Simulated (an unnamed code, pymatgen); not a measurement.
## Simulating diffraction from NiSn5

Wanted: positions, intensities and indices of the lines of NiSn5. A made-up structure: cell and coordinates come from a PBEsol relaxation of a made-up starting structure.

Library: pymatgen 2026.9.24; kinematic powder X-ray diffraction, neutral independent atoms without anomalous dispersion, Lorentz-polarisation factor of an unpolarised beam without monochromator.

## Run 1: Co Kα (mean) X-rays, λ = 1.79026 Å

sample.cif:

```cif
data_sample
_cell_length_a 3.34025
_cell_length_b 3.34025
_cell_length_c 14.47570
_cell_angle_alpha 90.0000
_cell_angle_beta 90.0000
_cell_angle_gamma 120.0000
_space_group_name_H-M_alt 'P-6m2'
_space_group_IT_number 187
loop_
_space_group_symop_operation_xyz
  'x,y,z'
  '-x+y,-x,-z'
  '-y,x-y,z'
  'x,y,-z'
  '-x+y,-x,z'
  '-y,x-y,-z'
  '-y,-x,-z'
  'x,x-y,z'
  '-x+y,y,-z'
  '-y,-x,z'
  'x,x-y,-z'
  '-x+y,y,z'
loop_
_atom_site_label
_atom_site_type_symbol
_atom_site_fract_x
_atom_site_fract_y
_atom_site_fract_z
_atom_site_occupancy
  Sn1 Sn 0.666667 0.333333 0.12118 1
  Sn2 Sn 0.000000 0.000000 0.31036 1
  Sn3 Sn 0.666667 0.333333 0.500000 1
  Ni1 Ni 0.000000 0.000000 0.000000 1
```

run.py:

```python
from pymatgen.analysis.diffraction.xrd import ATOMIC_SCATTERING_PARAMS, XRDCalculator
from pymatgen.core import Structure

# the library's third Sn coefficient (2.118) makes f(Sn) 14 % too large; refitted to Waasmaier-Kirfel values
ATOMIC_SCATTERING_PARAMS["Sn"][2][0] = 2.78
s = Structure.from_file("sample.cif")
print(s.composition.formula, "|", len(s), "sites | density %.3f g/cm^3" % s.density)
calc = XRDCalculator(wavelength="CoKa")
pat = calc.get_pattern(s, two_theta_range=(5, 90))
print("two_theta,d_spacing,intensity,reflections")
for tt, d, i, hkls in zip(pat.x, pat.d_hkls, pat.y, pat.hkls):
    if i < 0.1:
        continue
    print(f"{tt:.3f},{d:.4f},{i:.2f}," + " ".join("(" + " ".join(map(str, h["hkl"])) + ")x%d" % h["multiplicity"] for h in hkls))
```

```console
$ python run.py
```

```text
Ni1 Sn5 | 6 sites | density 7.743 g/cm^3
two_theta,d_spacing,intensity,reflections
7.090,14.4757,4.47,(0 0 0 1)x2
14.208,7.2378,0.60,(0 0 0 2)x2
28.641,3.6189,0.31,(0 0 0 4)x2
36.020,2.8951,24.22,(0 0 0 5)x2
36.051,2.8927,37.13,(1 0 -1 0)x6
36.789,2.8367,2.87,(1 0 -1 1)x12
38.931,2.6861,23.04,(1 0 -1 2)x12
42.297,2.4810,100.00,(1 0 -1 3)x12
43.557,2.4126,6.13,(0 0 0 6)x2
46.675,2.2596,9.50,(1 0 -1 4)x12
51.298,2.0680,1.57,(0 0 0 7)x2
51.880,2.0463,16.83,(1 0 -1 5)x12
57.779,1.8528,6.32,(1 0 -1 6)x12
59.299,1.8095,0.87,(0 0 0 8)x2
64.293,1.6823,3.50,(1 0 -1 7)x12
64.819,1.6701,26.69,(2 -1 -1 0)x6
65.302,1.6591,0.10,(2 -1 -1 1)x12
67.632,1.6084,0.79,(0 0 0 9)x2
71.395,1.5341,20.03,(1 0 -1 8)x12
72.355,1.5164,0.16,(2 -1 -1 4)x12
76.394,1.4476,2.36,(0 0 0 10)x2
76.450,1.4467,16.99,(2 -1 -1 5)x12
76.469,1.4464,4.27,(2 0 -2 0)x6
76.919,1.4392,0.37,(2 0 -2 1)x12
78.265,1.4183,3.16,(2 0 -2 2)x12
79.103,1.4057,0.88,(1 0 -1 9)x12
80.494,1.3855,15.63,(2 0 -2 3)x12
81.363,1.3732,6.04,(2 -1 -1 6)x12
83.592,1.3431,1.78,(2 0 -2 4)x12
85.719,1.3160,1.42,(0 0 0 11)x2
87.091,1.2993,2.12,(2 -1 -1 7)x12
87.493,1.2945,2.84,(1 0 -1 10)x12
[... 1 lines left out ...]
```

Time and hardware: 1.4 s on 4 threads of Arm Neoverse V1 (shared host), peak memory 0.18 GiB.

33 lines are printed; the strongest is 103 at 42.30° (d = 2.481 Å).

## Run 2: Co Kα (mean) X-rays, λ = 1.79026 Å

Contents of sample.cif:

```cif
data_sample
_cell_length_a 3.34025
_cell_length_b 3.32774
_cell_length_c 14.47570
_cell_angle_alpha 90.0000
_cell_angle_beta 90.0000
_cell_angle_gamma 120.1245
_space_group_name_H-M_alt 'P 1'
_space_group_IT_number 1
loop_
_space_group_symop_operation_xyz
  'x,y,z'
loop_
_atom_site_label
_atom_site_type_symbol
_atom_site_fract_x
_atom_site_fract_y
_atom_site_fract_z
_atom_site_occupancy
  Sn1 Sn 0.666667 0.333333 0.12118 1
  Sn2 Sn 0.000000 0.000000 0.31036 1
  Sn3 Sn 0.666667 0.333333 0.500000 1
  Sn4 Sn 0.000000 0.000000 0.68964 1
  Sn5 Sn 0.666667 0.333333 0.87882 1
  Ni1 Ni 0.000000 0.000000 0.000000 1
```

```console
$ python run.py
```

```text
Ni1 Sn5 | 6 sites | density 7.782 g/cm^3
two_theta,d_spacing,intensity,reflections
7.090,14.4757,13.44,(0 0 1)x2
14.208,7.2378,1.80,(0 0 2)x2
28.641,3.6189,0.93,(0 0 4)x2
36.020,2.8951,72.84,(0 0 5)x2
36.098,2.8891,37.10,(1 -1 0)x2
36.098,2.8891,37.10,(1 0 0)x2
36.238,2.8783,36.71,(0 1 0)x2
36.835,2.8332,2.87,(1 -1 1)x4
36.835,2.8332,2.87,(1 0 1)x4
36.973,2.8230,2.84,(0 1 1)x4
38.975,2.6832,23.03,(1 -1 2)x4
38.975,2.6832,23.03,(1 0 2)x4
39.106,2.6746,22.82,(0 1 2)x4
42.338,2.4788,100.00,(1 -1 3)x4
42.338,2.4788,100.00,(1 0 3)x4
42.461,2.4719,99.19,(0 1 3)x4
43.557,2.4126,18.43,(0 0 6)x2
46.713,2.2578,9.50,(1 -1 4)x4
46.713,2.2578,9.50,(1 0 4)x4
46.827,2.2527,9.44,(0 1 4)x4
51.298,2.0680,4.71,(0 0 7)x2
51.916,2.0450,16.84,(1 -1 5)x4
51.916,2.0450,16.84,(1 0 5)x4
52.021,2.0412,16.74,(0 1 5)x4
57.812,1.8518,6.32,(1 -1 6)x4
57.812,1.8518,6.32,(1 0 6)x4
57.910,1.8490,6.29,(0 1 6)x4
59.299,1.8095,2.61,(0 0 8)x2
64.324,1.6816,3.50,(1 -1 7)x4
64.324,1.6816,3.50,(1 0 7)x4
64.416,1.6794,3.49,(0 1 7)x4
64.819,1.6701,26.76,(2 -1 0)x2
[... 47 lines left out ...]
```

Time and hardware: 1.4 s on 4 threads of Arm Neoverse V1, on a shared host, peak memory 0.18 GiB.

79 lines are printed; the strongest is 1 -1 3 at 42.34° (d = 2.479 Å), with strain component yy, fractional coordinates held, strain = -0.005.

## Run 3: Co Kα (mean) X-rays, λ = 1.79026 Å

Changes to sample.cif:

```diff
@@ -3 +3 @@
-_cell_length_b 3.32774
+_cell_length_b 3.31523
@@ -7 +7 @@
-_cell_angle_gamma 120.1245
+_cell_angle_gamma 120.2500
```

```console
$ python run.py
```

```text
Ni1 Sn5 | 6 sites | density 7.822 g/cm^3
two_theta,d_spacing,intensity,reflections
7.090,14.4757,13.48,(0 0 1)x2
14.208,7.2378,1.80,(0 0 2)x2
28.641,3.6189,0.93,(0 0 4)x2
36.020,2.8951,73.05,(0 0 5)x2
36.146,2.8854,37.07,(1 -1 0)x2
36.146,2.8854,37.07,(1 0 0)x2
36.428,2.8638,36.30,(0 1 0)x2
36.882,2.8298,2.87,(1 -1 1)x4
36.882,2.8298,2.87,(1 0 1)x4
37.159,2.8094,2.81,(0 1 1)x4
39.020,2.6803,23.02,(1 -1 2)x4
39.020,2.6803,23.02,(1 0 2)x4
39.284,2.6629,22.60,(0 1 2)x4
42.380,2.4764,100.00,(1 -1 3)x4
42.380,2.4764,100.00,(1 0 3)x4
42.627,2.4627,98.38,(0 1 3)x4
43.557,2.4126,18.48,(0 0 6)x2
46.752,2.2561,9.51,(1 -1 4)x4
46.752,2.2561,9.51,(1 0 4)x4
46.981,2.2457,9.37,(0 1 4)x4
51.298,2.0680,4.73,(0 0 7)x2
51.951,2.0437,16.85,(1 -1 5)x4
51.951,2.0437,16.85,(1 0 5)x4
52.163,2.0360,16.65,(0 1 5)x4
57.845,1.8509,6.33,(1 -1 6)x4
57.845,1.8509,6.33,(1 0 6)x4
58.042,1.8451,6.27,(0 1 6)x4
59.299,1.8095,2.62,(0 0 8)x2
64.355,1.6809,3.51,(1 -1 7)x4
64.355,1.6809,3.51,(1 0 7)x4
64.540,1.6765,3.48,(0 1 7)x4
64.819,1.6701,26.84,(2 -1 0)x2
[... 45 lines left out ...]
```

Time and hardware: 1.4 s on 4 threads of Arm Neoverse V1, with other jobs on the host, peak memory 0.18 GiB.

77 lines are printed; the strongest is 1 -1 3 at 42.38° (d = 2.476 Å), with strain component yy, fractional coordinates held, strain = -0.01.

## Run 4: Co Kα (mean) X-rays, λ = 1.79026 Å

Changes to sample.cif:

```diff
@@ -3 +3 @@
-_cell_length_b 3.31523
+_cell_length_b 3.29028
@@ -7 +7 @@
-_cell_angle_gamma 120.2500
+_cell_angle_gamma 120.5037
```

```console
$ python run.py
```

```text
Ni1 Sn5 | 6 sites | density 7.901 g/cm^3
two_theta,d_spacing,intensity,reflections
7.090,14.4757,13.56,(0 0 1)x2
14.208,7.2378,1.81,(0 0 2)x2
28.641,3.6189,0.94,(0 0 4)x2
36.020,2.8951,73.46,(0 0 5)x2
36.243,2.8779,37.01,(1 -1 0)x2
36.243,2.8779,37.01,(1 0 0)x2
36.813,2.8349,35.49,(0 1 0)x2
36.977,2.8227,2.86,(1 -1 1)x4
36.977,2.8227,2.86,(1 0 1)x4
37.538,2.7820,2.75,(0 1 1)x4
39.111,2.6743,23.00,(1 -1 2)x4
39.111,2.6743,23.00,(1 0 2)x4
39.645,2.6396,22.17,(0 1 2)x4
42.465,2.4717,100.00,(1 -1 3)x4
42.465,2.4717,100.00,(1 0 3)x4
42.965,2.4443,96.75,(0 1 3)x4
43.557,2.4126,18.59,(0 0 6)x2
46.831,2.2525,9.51,(1 -1 4)x4
46.831,2.2525,9.51,(1 0 4)x4
47.294,2.2317,9.25,(0 1 4)x4
51.298,2.0680,4.75,(0 0 7)x2
52.024,2.0411,16.88,(1 -1 5)x4
52.024,2.0411,16.88,(1 0 5)x4
52.453,2.0255,16.47,(0 1 5)x4
57.913,1.8489,6.34,(1 -1 6)x4
57.913,1.8489,6.34,(1 0 6)x4
58.312,1.8373,6.21,(0 1 6)x4
59.299,1.8095,2.64,(0 0 8)x2
64.419,1.6794,3.52,(1 -1 7)x4
64.419,1.6794,3.52,(1 0 7)x4
64.794,1.6707,3.46,(0 1 7)x4
64.819,1.6701,26.99,(2 -1 0)x2
[... 45 lines left out ...]
```

Time and hardware: 1.4 s on 4 threads of Arm Neoverse V1, with other jobs on the host, peak memory 0.18 GiB.

77 lines are printed; the strongest is 1 -1 3 at 42.47° (d = 2.472 Å), with strain component yy, fractional coordinates held, strain = -0.02.

## Run 5: Co Kα (mean) X-rays, λ = 1.79026 Å

File sample.cif:

```cif
data_sample
_cell_length_a 3.35695
_cell_length_b 3.35695
_cell_length_c 14.54808
_cell_angle_alpha 90.0000
_cell_angle_beta 90.0000
_cell_angle_gamma 120.0000
_space_group_name_H-M_alt 'P-6m2'
_space_group_IT_number 187
loop_
_space_group_symop_operation_xyz
  'x,y,z'
  '-x+y,-x,-z'
  '-y,x-y,z'
  'x,y,-z'
  '-x+y,-x,z'
  '-y,x-y,-z'
  '-y,-x,-z'
  'x,x-y,z'
  '-x+y,y,-z'
  '-y,-x,z'
  'x,x-y,-z'
  '-x+y,y,z'
loop_
_atom_site_label
_atom_site_type_symbol
_atom_site_fract_x
_atom_site_fract_y
_atom_site_fract_z
_atom_site_occupancy
  Sn1 Sn 0.666667 0.333333 0.12118 1
  Sn2 Sn 0.000000 0.000000 0.31036 1
  Sn3 Sn 0.666667 0.333333 0.500000 1
  Ni1 Ni 0.000000 0.000000 0.000000 1
```

```console
$ python run.py
```

```text
Ni1 Sn5 | 6 sites | density 7.628 g/cm^3
two_theta,d_spacing,intensity,reflections
7.055,14.5481,4.45,(0 0 0 1)x2
14.137,7.2740,0.59,(0 0 0 2)x2
28.496,3.6370,0.31,(0 0 0 4)x2
35.835,2.9096,24.19,(0 0 0 5)x2
35.866,2.9072,37.09,(1 0 -1 0)x6
36.599,2.8508,2.87,(1 0 -1 1)x12
38.730,2.6996,23.02,(1 0 -1 2)x12
42.077,2.4935,100.00,(1 0 -1 3)x12
43.329,2.4247,6.13,(0 0 0 6)x2
46.429,2.2709,9.51,(1 0 -1 4)x12
51.024,2.0783,1.57,(0 0 0 7)x2
51.603,2.0566,16.85,(1 0 -1 5)x12
57.465,1.8621,6.33,(1 0 -1 6)x12
58.975,1.8185,0.87,(0 0 0 8)x2
63.935,1.6907,3.51,(1 0 -1 7)x12
64.457,1.6785,26.74,(2 -1 -1 0)x6
64.937,1.6674,0.10,(2 -1 -1 1)x12
67.251,1.6165,0.79,(0 0 0 9)x2
70.985,1.5417,20.06,(1 0 -1 8)x12
71.939,1.5240,0.16,(2 -1 -1 4)x12
75.946,1.4548,2.37,(0 0 0 10)x2
76.002,1.4539,16.99,(2 -1 -1 5)x12
76.020,1.4536,4.28,(2 0 -2 0)x6
76.467,1.4464,0.37,(2 0 -2 1)x12
77.802,1.4254,3.16,(2 0 -2 2)x12
78.633,1.4128,0.88,(1 0 -1 9)x12
80.013,1.3924,15.63,(2 0 -2 3)x12
80.874,1.3801,6.03,(2 -1 -1 6)x12
83.083,1.3498,1.77,(2 0 -2 4)x12
85.191,1.3226,1.42,(0 0 0 11)x2
86.550,1.3058,2.12,(2 -1 -1 7)x12
86.949,1.3010,2.84,(1 0 -1 10)x12
[... 1 lines left out ...]
```

Time and hardware: 1.4 s on 4 threads of Arm Neoverse V1 (shared host), peak memory 0.18 GiB.

33 lines are printed; the strongest is 103 at 42.08° (d = 2.494 Å), with all axes scaled by 1.005.

**Reading.** The cell of run 1 is hexagonal, P-6m2. In the true structure no condition holds for general hkl: the lattice is primitive. The space group sets no further condition on zones or rows. Absences alone leave P3, P-3, P312, P321, P3m1, P31m, P-31m, P-3m1, P6, P-6, P6/m, P622, P6mm, P-6m2, P-62m and P6/mmm; intensities must choose among them. pymatgen writes hexagonal indices with four numbers and prints one member of each family of equal d, which need not be the member that the centring allows; its multiplicities count absent members too.

[Logs are printed without paths, hosts, clocks, repeated set-up lines and the standing remarks that a program may print on its own settings, such as how far it seeks lower states.]

[A formula made up here can match a known compound.]
